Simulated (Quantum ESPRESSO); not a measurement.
# GaSb: band edges, effective masses and transport, part 2 of 6

Wanted: the gap, valleys, effective masses and constant-relaxation-time transport of GaSb.

Quantum ESPRESSO 7.5; DFT PBEsol, scalar-relativistic, plane waves, GBRV ultrasoft pseudopotentials.

So far. Step 2 (A first look on a coarse mesh): The cell starts near rest (0.4 GPa), and the mesh shows no gap.

## 3. Relaxing the structure

Gaps and masses hang on the geometry, which is therefore relaxed at this level first.

Contents of relax.in:

```
&CONTROL
  calculation   = 'vc-relax'
  prefix        = 'x'
  outdir        = './tmp'
  pseudo_dir    = './pseudo'
  tprnfor       = .true.
  tstress       = .true.
  forc_conv_thr = 2.0d-05
  etot_conv_thr = 1.0d-07
  nstep         = 40
/
&SYSTEM
  ibrav       = 0
  nat         = 2
  ntyp        = 2
  ecutwfc     = 45.0
  ecutrho     = 270.0
  occupations = 'smearing'
  smearing    = 'mv'
  degauss     = 0.02
/
&ELECTRONS
  conv_thr         = 1.0d-11
  mixing_beta      = 0.7
  electron_maxstep = 100
/
&IONS
/
&CELL
  press_conv_thr = 0.1
/
ATOMIC_SPECIES
 Ga     69.7230  Ga.upf
 Sb    121.7600  Sb.upf
CELL_PARAMETERS angstrom
     0.000000000    3.048000000    3.048000000
     3.048000000    0.000000000    3.048000000
     3.048000000    3.048000000    0.000000000
ATOMIC_POSITIONS crystal
 Ga     0.000000000   0.000000000   0.000000000
 Sb     0.250000000   0.250000000   0.250000000
K_POINTS automatic
 10 10 10 0 0 0
```

Command:

```
OMP_NUM_THREADS=1 mpirun -n 8 pw.x -nk 8 -in relax.in > relax.out
```

The log of the run:

```text
[banner, memory and clock lines left out]
Program PWSCF v.7.5

     Message from routine setup:
     using ibrav=0 with symmetry is DISCOURAGED, use correct ibrav instead

     G-vector sticks info

     bravais-lattice index     =            0
     lattice parameter (alat)  =       8.1457  a.u.
     unit-cell volume          =     382.1831 (a.u.)^3
     number of atoms/cell      =            2
     number of atomic types    =            2
     number of electrons       =        34.00
     number of Kohn-Sham states=           21
     kinetic-energy cutoff     =      45.0000  Ry
     charge density cutoff     =     270.0000  Ry
     scf convergence threshold =      1.0E-11
     mixing beta               =       0.7000
     number of iterations used =            8  plain     mixing
     energy convergence thresh.=      1.0E-07
     force convergence thresh. =      2.0E-05
     press convergence thresh. =      1.0E-01
     Exchange-correlation= SLA  PW   PSX  PSC
                           (   1   4  10   8   0   0   0)
     nstep                     =           40

     celldm(1)=   8.145708  celldm(2)=   0.000000  celldm(3)=   0.000000
     celldm(4)=   0.000000  celldm(5)=   0.000000  celldm(6)=   0.000000

     crystal axes: (cart. coord. in units of alat)
               a(1) = (   0.000000   0.707107   0.707107 )
               a(2) = (   0.707107   0.000000   0.707107 )
               a(3) = (   0.707107   0.707107   0.000000 )

     reciprocal axes: (cart. coord. in units 2 pi/alat)
               b(1) = ( -0.707107  0.707107  0.707107 )
               b(2) = (  0.707107 -0.707107  0.707107 )
               b(3) = (  0.707107  0.707107 -0.707107 )

     PseudoPot. # 1 for Ga read from file:
     ./pseudo/Ga.upf
     Pseudo is Ultrasoft + core correction, Zval = 19.0
     Using radial grid of  871 points,  6 beta functions with:
                l(1) =   0
                l(2) =   0
                l(3) =   1
                l(4) =   1
                l(5) =   2
                l(6) =   2
     Q(r) pseudized with  8 coefficients,  rinner =    1.250   1.250   1.250
                                                       1.250   1.250

     PseudoPot. # 2 for Sb read from file:
     ./pseudo/Sb.upf
     Pseudo is Ultrasoft + core correction, Zval = 15.0
     Using radial grid of  891 points,  6 beta functions with:
                l(1) =   0
                l(2) =   0
                l(3) =   1
                l(4) =   1
                l(5) =   2
                l(6) =   2
     Q(r) pseudized with  8 coefficients,  rinner =    1.350   1.350   1.350
                                                       1.350   1.350

     atomic species   valence    mass     pseudopotential
     Ga               19.00    69.72300     Ga( 1.00)
     Sb               15.00   121.76000     Sb( 1.00)

     24 Sym. Ops. (no inversion) found

   Cartesian axes

     site n.     atom                  positions (alat units)
         1        Ga     tau(   1) = (   0.0000000   0.0000000   0.0000000  )
         2        Sb     tau(   2) = (   0.3535534   0.3535534   0.3535534  )

     number of k points=    47  Marzari-Vanderbilt smearing, width (Ry)=  0.0200
                       cart. coord. in units 2pi/alat
        k(    1) = (   0.0000000   0.0000000   0.0000000), wk =   0.0020000
        k(    2) = (   0.0707107   0.0707107  -0.0707107), wk =   0.0160000
        k(    3) = (   0.1414214   0.1414214  -0.1414214), wk =   0.0160000
        k(    4) = (   0.2121320   0.2121320  -0.2121320), wk =   0.0160000
        k(    5) = (   0.2828427   0.2828427  -0.2828427), wk =   0.0160000
        k(    6) = (  -0.3535534  -0.3535534   0.3535534), wk =   0.0080000
        k(    7) = (   0.1414214  -0.0000000   0.0000000), wk =   0.0120000
        k(    8) = (   0.2121320   0.0707107  -0.0707107), wk =   0.0480000
        k(    9) = (   0.2828427   0.1414214  -0.1414214), wk =   0.0480000
        k(   10) = (   0.3535534   0.2121320  -0.2121320), wk =   0.0480000
        k(   11) = (  -0.2828427  -0.4242641   0.4242641), wk =   0.0480000
        k(   12) = (  -0.2121320  -0.3535534   0.3535534), wk =   0.0480000
        k(   13) = (  -0.1414214  -0.2828427   0.2828427), wk =   0.0480000
        k(   14) = (  -0.0707107  -0.2121320   0.2121320), wk =   0.0480000
        k(   15) = (   0.0000000  -0.1414214   0.1414214), wk =   0.0240000
        k(   16) = (   0.2828427  -0.0000000   0.0000000), wk =   0.0120000
[...]
Dense  grid:    28643 G-vectors     FFT dimensions: (  45,  45,  45)

     Smooth grid:    15593 G-vectors     FFT dimensions: (  36,  36,  36)

     Check: negative core charge=   -0.000004

     Initial potential from superposition of free atoms

     starting charge      32.0000, renormalised to      34.0000
     Starting wfcs are   21 randomized atomic wfcs

     per-process dynamical memory:    38.3 Mb

     Self-consistent Calculation

     iteration #  1     ecut=    45.00 Ry     beta= 0.70
     Davidson diagonalization with overlap
     ethr =  1.00E-02,  avg # of iterations =  4.5
     Minimization algorithm failed to find Fermi energy: reverting to bisection
     Possible cause: smearing is larger than the electronic band-gap.

     total energy              =    -575.56336875 Ry
     estimated scf accuracy    <      32.23534393 Ry

     iteration #  2     ecut=    45.00 Ry     beta= 0.70
     Davidson diagonalization with overlap
     ethr =  1.00E-02,  avg # of iterations =  3.0

     total energy              =    -597.55108973 Ry
     estimated scf accuracy    <      38.88464813 Ry

     iteration #  3     ecut=    45.00 Ry     beta= 0.70
     Davidson diagonalization with overlap
     ethr =  1.00E-02,  avg # of iterations =  2.1

     total energy              =    -600.25867725 Ry
     estimated scf accuracy    <       4.65143016 Ry

     iteration #  4     ecut=    45.00 Ry     beta= 0.70
     Davidson diagonalization with overlap
     ethr =  1.00E-02,  avg # of iterations =  1.0

     total energy              =    -599.41173421 Ry
     estimated scf accuracy    <       1.89485451 Ry

     iteration #  5     ecut=    45.00 Ry     beta= 0.70
     Davidson diagonalization with overlap
     ethr =  5.57E-03,  avg # of iterations =  2.0

     total energy              =    -599.68904881 Ry
     estimated scf accuracy    <       0.12127015 Ry

     iteration #  6     ecut=    45.00 Ry     beta= 0.70
     Davidson diagonalization with overlap
     ethr =  3.57E-04,  avg # of iterations =  1.9

     total energy              =    -599.58811416 Ry
[...]
24 Sym. Ops. (no inversion) found

   Cartesian axes

     site n.     atom                  positions (alat units)
         1        Ga     tau(   1) = (  -0.0000000   0.0000000  -0.0000000  )
         2        Sb     tau(   2) = (   0.3534836   0.3534836   0.3534836  )

     number of k points=    47  Marzari-Vanderbilt smearing, width (Ry)=  0.0200
                       cart. coord. in units 2pi/alat
[...]
k(   40) = (   0.0000000  -0.2828986   0.4243479), wk =   0.0480000
        k(   41) = (  -0.1414493  -0.5657972   0.7072464), wk =   0.0480000
        k(   42) = (  -0.0707246  -0.4950725   0.6365218), wk =   0.0960000
        k(   43) = (  -0.0000000  -0.4243479   0.5657972), wk =   0.0480000
        k(   44) = (  -0.7072464   0.1414493   0.0000000), wk =   0.0240000
        k(   45) = (  -0.1414493  -0.4243479   0.7072464), wk =   0.0480000
        k(   46) = (  -0.0707246  -0.3536232   0.6365218), wk =   0.0480000
        k(   47) = (  -0.7072464   0.2828986   0.0000000), wk =   0.0240000

     Dense  grid:    28643 G-vectors     FFT dimensions: (  45,  45,  45)

     Smooth grid:    15593 G-vectors     FFT dimensions: (  36,  36,  36)

     Check: negative core charge=   -0.000004

     Initial potential from superposition of free atoms

     starting charge      32.0000, renormalised to      34.0000
     Starting wfcs are   21 randomized atomic wfcs

     per-process dynamical memory:    40.1 Mb

     Self-consistent Calculation

[...]
total energy              =    -599.61173806 Ry
[...]
iteration # 10     ecut=    45.00 Ry     beta= 0.70
     Davidson diagonalization with overlap
     ethr =  1.23E-06,  avg # of iterations =  2.0

     total energy              =    -599.61183478 Ry
     estimated scf accuracy    <       0.00000085 Ry

     iteration # 11     ecut=    45.00 Ry     beta= 0.70
     Davidson diagonalization with overlap
     ethr =  2.50E-09,  avg # of iterations =  4.7

     total energy              =    -599.61183538 Ry
     estimated scf accuracy    <       0.00000077 Ry

     iteration # 12     ecut=    45.00 Ry     beta= 0.70
     Davidson diagonalization with overlap
     ethr =  2.27E-09,  avg # of iterations =  2.0

     total energy              =    -599.61183561 Ry
     estimated scf accuracy    <       0.00000002 Ry

     iteration # 13     ecut=    45.00 Ry     beta= 0.70
     Davidson diagonalization with overlap
     ethr =  6.03E-11,  avg # of iterations =  2.2

     total energy              =    -599.61183561 Ry
     estimated scf accuracy    <          3.6E-09 Ry

     iteration # 14     ecut=    45.00 Ry     beta= 0.70
     Davidson diagonalization with overlap
     ethr =  1.07E-11,  avg # of iterations =  2.1

     total energy              =    -599.61183561 Ry
     estimated scf accuracy    <          1.0E-10 Ry

     iteration # 15     ecut=    45.00 Ry     beta= 0.70
     Davidson diagonalization with overlap
     ethr =  2.97E-13,  avg # of iterations =  3.0

     total energy              =    -599.61183561 Ry
     estimated scf accuracy    <          1.2E-11 Ry

     iteration # 16     ecut=    45.00 Ry     beta= 0.70
     Davidson diagonalization with overlap
     ethr =  1.00E-13,  avg # of iterations =  1.9

     total energy              =    -599.61183561 Ry
     estimated scf accuracy    <          1.5E-13 Ry

     iteration # 17     ecut=    45.00 Ry     beta= 0.70
     Davidson diagonalization with overlap
     ethr =  1.00E-13,  avg # of iterations =  1.0

     End of self-consistent calculation

          k = 0.0000 0.0000 0.0000 (  1917 PWs)   bands (ev):

[...]
k = 0.3536 0.2122-0.2122 (  1951 PWs)   bands (ev):

[...]
k = 0.0000-0.1414 0.1414 (  1949 PWs)   bands (ev):

[...]
k = 0.2829 0.0000-0.0000 (  1980 PWs)   bands (ev):

[...]
k = 0.3536 0.0707-0.0707 (  1956 PWs)   bands (ev):

[...]
k = 0.4243 0.1414-0.1414 (  1960 PWs)   bands (ev):

[...]
k = 0.0000-0.2829 0.2829 (  1947 PWs)   bands (ev):

[...]
k = 0.4243-0.0000 0.0000 (  1960 PWs)   bands (ev):

[...]
k = 0.4951 0.0707-0.0707 (  1945 PWs)   bands (ev):

[...]
k = 0.5658 0.0000-0.0000 (  1968 PWs)   bands (ev):

[...]
k = 0.0000-0.5658 0.5658 (  1930 PWs)   bands (ev):

[...]
k = 0.2829 0.1414 0.0000 (  1951 PWs)   bands (ev):

[...]
k = 0.3536 0.2122-0.0707 (  1945 PWs)   bands (ev):

[...]
k = 0.4243 0.1414-0.0000 (  1950 PWs)   bands (ev):

[...]
k =-0.2122-0.4951 0.6365 (  1944 PWs)   bands (ev):

[...]
k =-0.1414-0.4243 0.5658 (  1940 PWs)   bands (ev):

[...]
k =-0.0707-0.3536 0.4951 (  1946 PWs)   bands (ev):

[...]
k = 0.0000-0.2829 0.4243 (  1954 PWs)   bands (ev):

[...]
6.6418  10.7751  11.8732  12.6161  14.2014

          k =-0.1414-0.5658 0.7072 (  1949 PWs)   bands (ev):

[...]
5.7059   9.8094  10.3953  14.4041  16.0279

          k =-0.0707-0.4951 0.6365 (  1938 PWs)   bands (ev):

[...]
5.6286  10.1291  11.3916  14.0347  15.3877

          k =-0.0000-0.4243 0.5658 (  1937 PWs)   bands (ev):

[...]
5.8587  10.3608  12.9568  13.7019  13.9062

          k =-0.7072 0.1414 0.0000 (  1948 PWs)   bands (ev):

   -86.1325 -86.1325 -86.1322 -20.4774 -20.4695 -20.4686 -20.4558 -20.4515
    -6.7520  -6.6796  -6.6783  -6.6636  -6.6502  -0.8076   1.4469   5.3287
     5.4195   9.8135  10.0691  15.7910  15.8506

          k =-0.1414-0.4243 0.7072 (  1944 PWs)   bands (ev):

   -86.1324 -86.1324 -86.1323 -20.4750 -20.4719 -20.4693 -20.4549 -20.4524
    -6.7454  -6.6859  -6.6820  -6.6587  -6.6523  -1.1087   1.8838   4.8091
     5.6716  11.3196  11.7879  12.4608  15.1253

          k =-0.0707-0.3536 0.6365 (  1938 PWs)   bands (ev):

   -86.1323 -86.1323 -86.1323 -20.4743 -20.4725 -20.4689 -20.4548 -20.4525
    -6.7464  -6.6857  -6.6811  -6.6581  -6.6531  -0.9015   1.6533   4.6850
     5.4703  11.5083  12.1411  13.1586  13.6337

          k =-0.7072 0.2829 0.0000 (  1934 PWs)   bands (ev):

   -86.1324 -86.1322 -86.1322 -20.4751 -20.4717 -20.4686 -20.4551 -20.4522
    -6.7483  -6.6841  -6.6798  -6.6595  -6.6525  -0.7815   1.5268   4.9104
     5.1158  11.3706  11.6278  13.6686  13.6698

     the Fermi energy is     8.3129 ev

!    total energy              =    -599.61183561 Ry
     estimated scf accuracy    <          4.6E-14 Ry
     smearing contrib. (-TS)   =       0.00021626 Ry
     internal energy E=F+TS    =    -599.61205187 Ry

     The total energy is F=E-TS. E is the sum of the following terms:
     one-electron contribution =    -496.38345931 Ry
     hartree contribution      =     261.31136910 Ry
     xc contribution           =     -91.57848045 Ry
     ewald contribution        =    -272.96148121 Ry

     convergence has been achieved in  17 iterations

     Forces acting on atoms (cartesian axes, Ry/au):

     atom    1 type  1   force =     0.00000000    0.00000000    0.00000000
     atom    2 type  2   force =    -0.00000000   -0.00000000   -0.00000000

     Total force =     0.000000     Total SCF correction =     0.000000

     Computing stress (Cartesian axis) and pressure

          total   stress  (Ry/bohr**3)                   (kbar)     P=       -0.02
  -0.00000014   0.00000000  -0.00000000           -0.02        0.00       -0.00
   0.00000000  -0.00000014   0.00000000            0.00       -0.02        0.00
  -0.00000000   0.00000000  -0.00000014           -0.00        0.00       -0.02

     XML data file, charge density, pseudopotentials, collected wavefunctions
```

Run time: 29 s. Hardware: 8 MPI ranks of Arm Neoverse V1, shared host; peak memory 0.08 GiB.

Little changed from the start: no atom moved by 0.005 Å and no cell edge by 0.1 %.

Numbers from this step:

```yaml
free_energy: -8158.1346 eV
energy_per_atom: -4079.0673 eV
volume_per_atom: 28.30 Å³
pressure: -0.002 GPa
gap_on_the_ground_state_mesh: 0.06310 eV
```

[end of part 2 of 6]

[Launcher and loader lines and one remark on files are left out of these logs.]

[Logs are printed without paths, hosts, clocks, repeated set-up lines and the standing remarks that a program may print on its own settings, such as how far it seeks lower states.]

[Hosts, paths, dates, database ids (printed as entryN), source tags and the programs' standing remarks are cut or masked in the printed files.]
